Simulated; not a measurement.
# Barriers and T(E) in SiC/AlN/Hf, part 2 of 5

Aim: where the metal's Fermi level sits in the semiconductor's gap in SiC/AlN/Hf, and what the stack passes. The semiconductor is SiC zinc blende(111), undoped, with its far face capped by hydrogen, and the metal is Hf hcp(0001), with AlN wurtzite(0001) between them (whole bilayers). After relaxation the nearest pair at the metal is Hf–Al at 3.08 Å, at a slant. The common net has a side of 3.13 Å, which strains the semiconductor by +1.1 %, the layer between by +0.0 % and the metal by -2.2 %, against typed lattice constants near PBE's. The first steps treat the bulk crystals alone.

PBE DFT, plane waves, PAW files (the session's first sound run).

So far: The starting structure; Layer spacing of the electrode, 6 atoms, electrode SiC zinc blende(111).

## Step 3: The strained electrode, 2 atoms, electrode Hf hcp(0001)

System of this step: Hf. It takes space group P6_3/mmc (No. 194, hexagonal). Conventional cell: a = 3.130 Å, b = 3.130 Å, c = 5.127 Å, α = 90.00°, β = 90.00°, γ = 120.00°. Nearest to Hf lie 12 Hf at 3.13 to 3.14 Å.

The electrode is held to the junction's net and relaxed along the normal; its spacing is used for the ideal lead layers.

input.yaml reads:

```yaml
crystal:
  lattice:
    - [3.13, 0.0, 0.0]
    - [-1.565, 2.7106595138, 0.0]
    - [0.0, 0.0, 5.127328125]
  atoms:
    - { symbol: Hf, position: [0.0, 0.0, 0.0] }
    - { symbol: Hf, position: [0.3333333333, 0.6666666667, 0.5] }
kpoints:
  mp_grid: { grid: [12, 12, 6] }
scf:
  occupations: { method: fermi_dirac, width: 0.1 }
  max_iter: 150
hamiltonian:
  xc: pbe
relax:
  f_tol: 0.01
  max_steps: 40
  cell: { fix: [a, b, angles] }
```

The run is started by

```
dft run input.yaml --threads 4 --pin off --max-ram 10240MiB --backend cpu --events-out ev --progress --plain --runs-dir out
```

Numbers of over 12 decimals in the logs are rounded to 6 here.

The program printed:

```text
[...]
Crystal: 2 atoms, lattice volume = 43.502 Å³
Basis set: ecut = 420 eV, 845 PW (Γ), exchange–correlation on 48×48×72 points (8 copies of the dense FFT grid, shifted against one another)
Bands: 32, of which v1, the nominal top of the filled ones, is band 26 counted from 1 (25 counted from 0)
Symmetry: 24 space group operations
[...]
k-points: 76 of 864
[...]
SCF iter   1: F=—  HF=-31442.717697 eV  |F-HF|=—  |Δ(HF+E_count)|=         —  Δρ=3.00e-3  dr2=1.86e-3  ethr=1.77e-3  ⟨swp⟩=4.4  Hψ=7997  notcnv=0
[...]
SCF iter   6: F=-31442.718072 eV  HF=-31442.718072 eV  |F-HF|=7.06e-10  |Δ(HF+E_count)|=   3.70e-7  Δρ=1.42e-5  dr2=4.70e-8  ethr=1.92e-10  ⟨swp⟩=5.0  Hψ=9893  notcnv=0
SCF 1 converged in 6 iterations: F = -31442.718072 eV  dr2 = 4.70e-8
[...]
relax step   1: F+E_penalty+E_count = -31442.71807233 eV  Δ(F+E_penalty+E_count) = +0.000e0 eV  max|allowed force component| = 2.776e-16 eV/Å  Δτ_max = 0.0000 Å  P = +4.039 GPa  Ω = 43.502 Å³  fix = [a, b, alpha, beta, gamma]  reactions: a +5.461, b +5.461 GPa  (6 SCF iters, dr2 threshold 1.00e-7 eV, accepted)
Crystal: 2 atoms, lattice volume = 43.982 Å³
Basis set: ecut = 420 eV, 881 PW (Γ), exchange–correlation on 48×48×72 points (8 copies of the dense FFT grid, shifted against one another)
[...]
SCF iter   5: F=-31442.718189 eV  HF=-31442.718189 eV  |F-HF|=1.81e-8  |Δ(HF+E_count)|=   2.77e-7  Δρ=8.01e-6  dr2=2.33e-8  ethr=3.85e-10  ⟨swp⟩=4.5  Hψ=9171  notcnv=0
SCF 2 converged in 5 iterations: F = -31442.718189 eV  dr2 = 2.33e-8
relax step   2: F+E_penalty+E_count = -31442.71818852 eV  Δ(F+E_penalty+E_count) = -1.162e-4 eV  max|allowed force component| = 2.128e-16 eV/Å  Δτ_max = 0.0000 Å  P = +2.747 GPa  Ω = 43.982 Å³  energy of the carried Pulay correction = -1.403e-4 eV  fix = [a, b, alpha, beta, gamma]  reactions: a +4.619, b +4.619 GPa  (5 SCF iters, dr2 threshold 2.00e-7 eV, accepted)
Crystal: 2 atoms, lattice volume = 43.764 Å³
[...]
SCF iter   4: F=-31442.718949 eV  HF=-31442.718949 eV  |F-HF|=8.88e-8  |Δ(HF+E_count)|=   8.62e-7  Δρ=2.41e-5  dr2=1.45e-7  ethr=3.85e-10  ⟨swp⟩=3.2  Hψ=11149  notcnv=0
SCF 3 converged in 4 iterations: F = -31442.718949 eV  dr2 = 1.45e-7
relax step   3: F+E_penalty+E_count = -31442.71894902 eV  Δ(F+E_penalty+E_count) = -7.605e-4 eV  max|allowed force component| = 2.498e-16 eV/Å  Δτ_max = 0.0000 Å  P = +3.325 GPa  Ω = 43.764 Å³  energy of the carried Pulay correction = -7.667e-5 eV  fix = [a, b, alpha, beta, gamma]  reactions: a +4.997, b +4.997 GPa  (4 SCF iters, dr2 threshold 2.00e-7 eV, accepted)
[...]
SCF iter   7: F=-31442.719025 eV  HF=-31442.719025 eV  |F-HF|=3.64e-12  |Δ(HF+E_count)|=  1.09e-11  Δρ=1.54e-8  dr2=9.58e-14  ethr=1.00e-12  ⟨swp⟩=5.6  Hψ=11184  notcnv=0
SCF 4 converged in 7 iterations: F = -31442.719025 eV  dr2 = 9.58e-14
relax step   4: F+E_penalty+E_count = -31442.71902535 eV  Δ(F+E_penalty+E_count) = -7.633e-5 eV  max|allowed force component| = 3.099e-16 eV/Å  Δτ_max = 0.0000 Å  P = +3.325 GPa  Ω = 43.764 Å³  fix = [a, b, alpha, beta, gamma]  reactions: a +4.997, b +4.997 GPa  stress off target by 1.93e-2 GPa on what of the cell is left free  SCF on the basis re-selected at this cell (its energy is not comparable with the rows above)  (7 SCF iters)
[...]
SCF converged after 7 iterations
Free energy (F): -31442.719025 eV
[...]
Internal energy: -31442.660876 eV  (E = F + TS)
E sigma→0 (E₀):  -31442.689950 eV
Entropy (-TS):   -0.058150 eV (-29.075 meV/atom)
Fermi energy:    20.360597 eV
[...]
--- Stress (GPa, compression-positive) ---
        4.996944       0.000000       0.000000
        0.000000       4.996944       0.000000
        0.000000       0.000000      -0.019317
  P = ⅓ Tr σ = 3.3249 GPa (33.249 kbar)
--- Relaxed structure (3 steps of the walk, 3 accepted, 1 SCFs on fresh bases) ---
[...]
cell:  # Å, volume = 43.7640 Å³
    - [3.130000, 0, 0]
    - [-1.565000, 2.710660, 0]
    - [0, 0, 5.158191]
  atoms:
    - { symbol: Hf, position: [9.25185853962003e-18, -5.08852219630634e-17, 0] }
    - { symbol: Hf, position: [0.333333, 0.666667, 0.500000] }
```

The job ended after 5.5 s (4 threads of Arm Neoverse V1, shared host; peak memory 0.4 GiB).

Relaxation path:

```csv
step,energy less that of the first step (eV),largest force component (eV/Å),pressure (GPa),volume (Å³)
1,0.0000,0.0000,4.04,43.50
2,-0.0001,0.0000,2.75,43.98
3,-0.0009,0.0000,3.32,43.76
4*,-0.0010,0.0000,3.32,43.76
```

Relaxation steps marked * repeat the geometry before them on a plane-wave basis chosen anew for their cell, so energy and pressure can jump there.

Forces are held to the 24 operations that the run works with; a distortion that breaks them can't arise in this run.

```csv
"conventional cell, symmetrised",before,after,change
a (Å),3.130,3.130,-0.0 %
b (Å),3.130,3.130,-0.0 %
c (Å),5.127,5.158,+0.6 %
volume (Å³/atom),21.75,21.88,+0.6 %
```

Final coordinates:

```cif
data_structure
_symmetry_space_group_name_H-M 'P 1'
_symmetry_Int_Tables_number 1
_cell_length_a 3.1300
_cell_length_b 3.1300
_cell_length_c 5.1582
_cell_angle_alpha 90.000
_cell_angle_beta 90.000
_cell_angle_gamma 120.000
_cell_volume 43.76
loop_
_atom_site_label
_atom_site_type_symbol
_atom_site_fract_x
_atom_site_fract_y
_atom_site_fract_z
_atom_site_occupancy
Hf1 Hf 0.00000 0.00000 0.00000 1
Hf2 Hf 0.33333 0.66667 0.50000 1
```

Numbers from this step:

```yaml
free_energy: -31442.7190 eV
fermi_energy: 20.36 eV
pressure: 3.325 GPa
```

## Step 4: Relaxation

System of this step: SiC/AlN/Hf. The cell holds 20 atoms: 3 C, 3 Si, 4 N, 4 Al, 5 Hf and 1 H. Its edges and angles: a = 3.130 Å, b = 3.130 Å, c = 44.302 Å, α = 90.0°, β = 90.0°, γ = 120.0°. Vacuum lies along c.

The bonds at the contact set its dipole, and with it the barrier heights, so the interface is relaxed first in a short slab. The dipole correction removes the field between the unlike outer faces.

input.yaml reads:

```yaml
crystal:
  lattice:
    - [3.13, 0.0, 0.0]
    - [-1.565, 2.7106595138, 0.0]
    - [0.0, 0.0, 44.3016998109]
  atoms:
    - { symbol: C, position: [0.0, 0.0, 0.1805799785] }
    - { symbol: Si, position: [0.33333333, 0.66666667, 0.194744255] }
    - { symbol: C, position: [0.33333333, 0.66666667, 0.2372370844] }
    - { symbol: Si, position: [0.66666667, 0.33333333, 0.2514013608] }
    - { symbol: C, position: [0.66666667, 0.33333333, 0.2938941902] }
    - { symbol: Si, position: [0.0, 0.0, 0.3080584667] }
    - { symbol: "N", position: [0.0, 0.0, 0.3502690367] }
    - { symbol: Al, position: [0.33333333, 0.66666667, 0.3636400812] }
    - { symbol: "N", position: [0.33333333, 0.66666667, 0.4069260049] }
    - { symbol: Al, position: [0.0, 0.0, 0.4202970494] }
    - { symbol: "N", position: [0.0, 0.0, 0.4635829732] }
    - { symbol: Al, position: [0.33333333, 0.66666667, 0.4769540177] }
    - { symbol: "N", position: [0.33333333, 0.66666667, 0.5202399414] }
    - { symbol: Al, position: [0.0, 0.0, 0.5336109859] }
    - { symbol: Hf, position: [0.33333333, 0.66666667, 0.5879468208] }
    - { symbol: Hf, position: [0.0, 0.0, 0.645815121] }
    - { symbol: Hf, position: [0.33333333, 0.66666667, 0.7036834212] }
    - { symbol: Hf, position: [0.0, 0.0, 0.7615517213] }
    - { symbol: Hf, position: [0.33333333, 0.66666667, 0.8194200215] }
    - { symbol: H, position: [0.0, 0.0, 0.1557502315] }
kpoints:
  mp_grid: { grid: [8, 8, 1] }
scf:
  occupations: { method: fermi_dirac, width: 0.1 }
  max_iter: 150
hamiltonian:
  xc: pbe
efield:
  axis: 3
  dipole_correction: true
relax:
  f_tol: 0.04
  max_steps: 60
output:
  forces: true
```

The program printed:

```text
[...]
Crystal: 20 atoms, lattice volume = 375.872 Å³
Basis set: ecut = 420 eV, 7301 PW (Γ), exchange–correlation on 48×48×600 points (8 copies of the dense FFT grid, shifted against one another)
Bands: 114, of which v1, the nominal top of the filled ones, is band 94 counted from 1 (93 counted from 0)
Symmetry: 6 space group operations
[...]
k-points: 10 of 64 (time reversal used)
[...]
SCF iter   1: F=—  HF=-84979.975880 eV  |F-HF|=—  |Δ(HF+E_count)|=         —  Δρ=6.97e-3  dr2=1.54e1  ethr=1.77e-3  p=-0.044 e·Å  D=-2.11e-2 V/Å  ΔV_dip=0.94 eV  dr2_dipole=5.23e0  V_vac-E_F(+/−)=4.55/3.61 eV  ⟨swp⟩=8.1  Hψ=5421  notcnv=0  defer=19
efield: sawtooth ramp at fractional position 0.9376 (placed from the atoms, in the widest stretch of the axis that holds none; the zero of the levels goes with the place), width 0.1000; the density the first Hamiltonian is built on has a dipole p = -0.044 e·Å; the dipole correction subtracts the counter field D = -2.11e-2 V/Å, which shifts the + side's vacuum level by +0.94 eV against the − side's; the planar-averaged density in the ramp window peaks in size at 3.0e-4 e/Å³
[...]
SCF iter   2: F=—  HF=-85591.595518 eV  |F-HF|=—  |Δ(HF+E_count)|=    6.12e2  Δρ=6.64e-1  dr2=1.96e5  ethr=1.77e-3  p=-1.298 e·Å  D=-6.25e-1 V/Å  ΔV_dip=27.68 eV  dr2_dipole=2.56e5  V_vac-E_F(+/−)=16.00/-11.67 eV  ⟨swp⟩=29.1  Hψ=30306  notcnv=0  defer=72  recentre
[...]
SCF iter  18: F=-84979.413573 eV  HF=-84979.413606 eV  |F-HF|=3.27e-5  |Δ(HF+E_count)|=   1.80e-5  Δρ=3.11e-5  dr2=2.43e-5  ethr=2.14e-8  p=-0.096 e·Å  D=-4.61e-2 V/Å  ΔV_dip=2.04 eV  dr2_dipole=1.24e-5  V_vac-E_F(+/−)=4.39/2.35 eV  ⟨swp⟩=4.3  Hψ=4899  notcnv=0
WARN: efield: at this solve's end the planar-averaged density reaches 1.33e-4 e/Å³ inside the ramp window [0.9150, 0.0602] (bound 1e-5 e/Å³); the window's nearer edge stands 4.23 Å from this solve's nearest atom along the axis. Its work functions, free energy, forces, stress, dipole, levels and responses can be off, and this figure does not tell by how much. The cell may have no vacuum along `efield.axis`. A short vacuum, a low `basis.ecutwfc` or `basis.ecutrho_ratio` and negative occupations (`scf.occupations.method`) can put density there. See the manual's quickstart, § The vacuum guard
SCF 1 converged in 18 iterations: F = -84979.413573 eV  dr2 = 2.43e-5
[...]
relax step   1: F+E_penalty+E_count = -84979.41357347 eV  Δ(F+E_penalty+E_count) = +0.000e0 eV  max|allowed force component| = 1.304e0 eV/Å  Δτ_max = 0.0000 Å  (18 SCF iters, dr2 threshold 4.00e-5 eV, accepted)
[...]
SCF iter   1: F=—  HF=-84979.711649 eV  |F-HF|=—  |Δ(HF+E_count)|=         —  Δρ=8.48e-3  dr2=2.54e0  ethr=1.34e-3  p=-0.096 e·Å  D=-4.61e-2 V/Å  ΔV_dip=2.04 eV  dr2_dipole=7.58e-2  V_vac-E_F(+/−)=4.44/2.40 eV  ⟨swp⟩=1.4  Hψ=5390  notcnv=0  defer=18
efield: sawtooth ramp at fractional position 0.9376 (handed on by an earlier solve), width 0.1000; the density the first Hamiltonian is built on has a dipole p = -0.096 e·Å; the dipole correction subtracts the counter field D = -4.61e-2 V/Å, which shifts the + side's vacuum level by +2.04 eV against the − side's; the planar-averaged density in the ramp window peaks in size at 1.1e-4 e/Å³
[...]
SCF iter   2: F=—  HF=-84979.605613 eV  |F-HF|=—  |Δ(HF+E_count)|=   1.06e-1  Δρ=5.24e-3  dr2=4.51e-1  ethr=1.34e-3  p=-0.143 e·Å  D=-6.88e-2 V/Å  ΔV_dip=3.05 eV  dr2_dipole=1.90e-4  V_vac-E_F(+/−)=4.29/1.24 eV  ⟨swp⟩=4.6  Hψ=2554  notcnv=0  defer=20
[...]
SCF iter   7: F=-84979.538000 eV  HF=-84979.538009 eV  |F-HF|=9.12e-6  |Δ(HF+E_count)|=   2.14e-5  Δρ=4.98e-5  dr2=1.72e-5  ethr=3.26e-8  p=-0.105 e·Å  D=-5.08e-2 V/Å  ΔV_dip=2.25 eV  dr2_dipole=4.87e-7  V_vac-E_F(+/−)=4.35/2.11 eV  ⟨swp⟩=4.5  Hψ=3847  notcnv=0
[...]
SCF 2 converged in 7 iterations: F = -84979.538000 eV  dr2 = 1.72e-5
relax step   2: F+E_penalty+E_count = -84979.53800028 eV  Δ(F+E_penalty+E_count) = -1.244e-1 eV  max|allowed force component| = 8.106e-1 eV/Å  Δτ_max = 0.1858 Å  (7 SCF iters, dr2 threshold 1.00e-4 eV, accepted)
[...]
SCF iter   1: F=—  HF=-84979.685583 eV  |F-HF|=—  |Δ(HF+E_count)|=         —  Δρ=5.00e-3  dr2=7.80e-1  ethr=3.72e-4  p=-0.105 e·Å  D=-5.08e-2 V/Å  ΔV_dip=2.25 eV  dr2_dipole=5.06e-2  V_vac-E_F(+/−)=4.35/2.10 eV  ⟨swp⟩=1.2  Hψ=3449  notcnv=0  defer=25
[...]
eigensolver tolerance schedule calibrated: the retry pair's looser diagonalisation under-reported the residual by θ = 0.11 (0.12/decade); ethr = c·dr2/N_el runs at the constant in force after the calibration composes with the one it found (an armed cap, an earlier calibration), c = 7.2e-2
[...]
SCF iter   2: F=—  HF=-84979.645915 eV  |F-HF|=—  |Δ(HF+E_count)|=   3.97e-2  Δρ=2.83e-3  dr2=1.41e-1  ethr=3.02e-4  p=-0.108 e·Å  D=-5.20e-2 V/Å  ΔV_dip=2.30 eV  dr2_dipole=8.80e-3  V_vac-E_F(+/−)=4.45/2.15 eV  ⟨swp⟩=3.2  Hψ=1660  notcnv=0  defer=25
[...]
SCF iter   6: F=-84979.632007 eV  HF=-84979.632008 eV  |F-HF|=7.98e-7  |Δ(HF+E_count)|=   9.95e-6  Δρ=6.04e-5  dr2=1.89e-5  ethr=1.59e-8  p=-0.111 e·Å  D=-5.33e-2 V/Å  ΔV_dip=2.36 eV  dr2_dipole=2.77e-7  V_vac-E_F(+/−)=4.41/2.05 eV  ⟨swp⟩=3.9  Hψ=5203  notcnv=0
[...]
SCF 3 converged in 6 iterations: F = -84979.632007 eV  dr2 = 1.89e-5
relax step   3: F+E_penalty+E_count = -84979.63200674 eV  Δ(F+E_penalty+E_count) = -9.401e-2 eV  max|allowed force component| = 4.360e-1 eV/Å  Δτ_max = 0.1198 Å  (6 SCF iters, dr2 threshold 4.11e-5 eV, accepted)
[...]
relax step   4: F+E_penalty+E_count = -84979.64122017 eV  Δ(F+E_penalty+E_count) = -9.213e-3 eV  max|allowed force component| = 4.248e-1 eV/Å  Δτ_max = 0.0322 Å  (5 SCF iters, dr2 threshold 5.50e-5 eV, accepted)
[...]
relax step   5: F+E_penalty+E_count = -84979.64608988 eV  Δ(F+E_penalty+E_count) = -4.870e-3 eV  max|allowed force component| = 1.046e-1 eV/Å  Δτ_max = 0.0205 Å  (5 SCF iters, dr2 threshold 5.22e-5 eV, accepted)
[...]
relax step   6: F+E_penalty+E_count = -84979.64639017 eV  Δ(F+E_penalty+E_count) = -3.003e-4 eV  max|allowed force component| = 4.719e-2 eV/Å  Δτ_max = 0.0072 Å  (7 SCF iters, accepted)
SCF iter   1: F=—  HF=-84979.646205 eV  |F-HF|=—  |Δ(HF+E_count)|=         —  Δρ=1.95e-4  dr2=3.65e-4  ethr=4.99e-6  p=-0.112 e·Å  D=-5.38e-2 V/Å  ΔV_dip=2.38 eV  dr2_dipole=1.84e-5  V_vac-E_F(+/−)=4.39/2.02 eV  ⟨swp⟩=2.4  Hψ=2086  notcnv=0  defer=25
[...]
SCF iter   6: F=-84979.646490 eV  HF=-84979.646490 eV  |F-HF|=2.40e-8  |Δ(HF+E_count)|=   8.21e-9  Δρ=1.79e-6  dr2=2.90e-8  ethr=5.35e-11  p=-0.112 e·Å  D=-5.38e-2 V/Å  ΔV_dip=2.38 eV  dr2_dipole=9.16e-9  V_vac-E_F(+/−)=4.39/2.01 eV  ⟨swp⟩=4.6  Hψ=3839  notcnv=0
[...]
SCF 7 converged in 6 iterations: F = -84979.646490 eV  dr2 = 2.90e-8
relax step   7: F+E_penalty+E_count = -84979.64649037 eV  Δ(F+E_penalty+E_count) = -1.002e-4 eV  max|allowed force component| = 7.143e-3 eV/Å  Δτ_max = 0.0027 Å  (6 SCF iters, accepted)
NSCF: frozen V_eff on 10 k-points
the band table was solved once a step of the walk had ended and its energy, with any forces and stress, was formed, with the checks that follow a solve (5797 applications of the Hamiltonian). They found nothing against the state; the energy, forces and stress were not computed again (output.eigenvalues in the input reference)
SCF converged after 6 iterations
Free energy (F): -84979.646490 eV
[...]
Internal energy: -84979.468701 eV  (E = F + TS)
E sigma→0 (E₀):  -84979.557596 eV
Entropy (-TS):   -0.177789 eV (-8.889 meV/atom)
Fermi energy:    9.186651 eV
Dipole field:    D = -0.053893 V/Å  (p = -0.111945 e·Å, saw-weighted, corrected)
Work function:   Φ+ = 4.3974 eV (in doubt: plateau slope 1.7e-2 eV/Å)   Φ− = 2.0124 eV
Levels:          The Fermi level and band energies are counted from a zero that moves with the ramp; work functions are not
Vacuum region:   at the solve's end the planar-averaged density reaches 1.51e-4 e/Å³ inside the ramp window [0.9150, 0.0602] (bound 1e-5 e/Å³)
[...]
--- Forces (eV/Å), atoms counted from 1 ---
  atom   1  C      0.00000000    -0.00000000     0.00000217
  atom   2  Si     0.00000000     0.00000000     0.00043941
  atom   3  C      0.00000000    -0.00000000    -0.00051326
  atom   4  Si     0.00000000     0.00000000    -0.00059009
  atom   5  C     -0.00000000    -0.00000000    -0.00094920
  atom   6  Si     0.00000000     0.00000000     0.00517011
  atom   7  N     -0.00000000    -0.00000000     0.00485158
  atom   8  Al     0.00000000     0.00000000    -0.00245859
  atom   9  N      0.00000000     0.00000000    -0.00714307
  atom  10  Al    -0.00000000    -0.00000000     0.00174915
  atom  11  N     -0.00000000     0.00000000    -0.00159397
  atom  12  Al     0.00000000     0.00000000     0.00232518
  atom  13  N      0.00000000     0.00000000    -0.00173274
  atom  14  Al     0.00000000    -0.00000000     0.00091277
  atom  15  Hf     0.00000000     0.00000000     0.00147420
  atom  16  Hf     0.00000000    -0.00000000    -0.00049957
  atom  17  Hf     0.00000000     0.00000000    -0.00087201
  atom  18  Hf     0.00000000    -0.00000000     0.00010724
  atom  19  Hf     0.00000000     0.00000000    -0.00028444
  atom  20  H      0.00000000     0.00000000    -0.00039301
  max |Σ_I F_I| component: 1.86e-6 eV/Å
--- Band table (eV; the first three rows and the last of 10) ---
  k-point 0: bands = [... 90 lower, 9.3463, 9.4950, 10.0858, 10.3407, 10.3840, 10.3840, 10.4250, 10.4895, ... 16 higher]
  k-point 1: bands = [... 90 lower, 9.1112, 9.1918, 9.7211, 9.8867, 10.0337, 10.2036, 10.5639, 10.5904, ... 16 higher]
  k-point 2: bands = [... 90 lower, 8.4265, 8.7765, 8.9767, 9.1381, 9.7385, 9.8441, 10.1421, 10.3652, ... 16 higher]
  k-point 9: bands = [... 90 lower, 8.1853, 8.2766, 8.4727, 8.7362, 9.0614, 9.3661, 9.5354, 9.5891, ... 16 higher]
--- Relaxed structure (7 steps of the walk, 7 accepted, 0 SCFs on fresh bases) ---
  F+E_penalty+E_count = -84979.64649037 eV   max|allowed force component| = 7.143e-3 eV/Å
  atoms:
    - { symbol: C, position: [-5.720828111963355e-17, 1.2983823533128319e-17, 0.180479] }
    - { symbol: Si, position: [0.333333, 0.666667, 0.193715] }
    - { symbol: C, position: [0.333333, 0.666667, 0.236616] }
    - { symbol: Si, position: [0.666667, 0.333333, 0.250345] }
    - { symbol: C, position: [0.666667, 0.333333, 0.293580] }
    - { symbol: Si, position: [-5.5033473094687786e-17, 1.2113900323150003e-17, 0.306519] }
    - { symbol: N, position: [-5.32358311294942e-17, 1.1394843537072575e-17, 0.347541] }
    - { symbol: Al, position: [0.333333, 0.666667, 0.362437] }
    - { symbol: N, position: [0.333333, 0.666667, 0.404692] }
    - { symbol: Al, position: [-5.639697292178273e-17, 1.2659300253987963e-17, 0.419659] }
    - { symbol: N, position: [-5.4858851007361124e-17, 1.2044051488219326e-17, 0.461928] }
    - { symbol: Al, position: [0.333333, 0.666667, 0.476858] }
    - { symbol: N, position: [0.333333, 0.666667, 0.519142] }
    - { symbol: Al, position: [-5.906543546841717e-17, 1.3726685272641731e-17, 0.534738] }
    - { symbol: Hf, position: [0.333333, 0.666667, 0.591092] }
    - { symbol: Hf, position: [-6.007849103037376e-17, 1.4131907497424357e-17, 0.647612] }
    - { symbol: Hf, position: [0.333333, 0.666667, 0.706564] }
    - { symbol: Hf, position: [-6.394233764523676e-17, 1.5677446143369555e-17, 0.765904] }
    - { symbol: Hf, position: [0.333333, 0.666667, 0.820685] }
    - { symbol: H, position: [-5.69786847656157e-17, 1.289198499152117e-17, 0.155497] }
```

Wall time 2.1 min (4 threads); peak memory 1.3 GiB; 8 min of CPU time.

This run has no spin polarisation although its electron count is odd.

Relaxation path:

```csv
step,energy less that of the first step (eV),largest force component (eV/Å)
1,0.0000,1.3037
2,-0.1244,0.8106
3,-0.2184,0.4360
4,-0.2276,0.4248
5,-0.2325,0.1046
6,-0.2328,0.0472
7,-0.2329,0.0071
```

Forces are held to the 6 operations that the run works with; a distortion that breaks them can't arise in this run.

The atoms that moved most (Å):

```csv
atom,dx,dy,dz,length
Hf18,0.000,0.000,0.193,0.193
Hf15,0.000,0.000,0.139,0.139
Hf17,0.000,0.000,0.128,0.128
N7,0.000,0.000,-0.121,0.121
N9,0.000,0.000,-0.099,0.099
Hf16,0.000,0.000,0.080,0.080
N11,0.000,0.000,-0.073,0.073
Si6,0.000,0.000,-0.068,0.068
```

Numbers from this step:

```yaml
free_energy: -84979.6465 eV
fermi_energy: 9.187 eV
```

The largest force component on a free atom ends at 0.0071 eV/Å. At one or more of this run's solves the program warned of density in the dipole ramp over its bound, where dipole, forces and levels can be off.

(Continued in part 3 of 5.)

[Logs are printed without paths, hosts, clocks, repeated set-up lines and the standing remarks that a program may print on its own settings, such as how far it seeks lower states.]

[Hosts, paths, dates, database ids (printed as entryN), source tags and the programs' standing remarks are cut or masked in the printed files.]
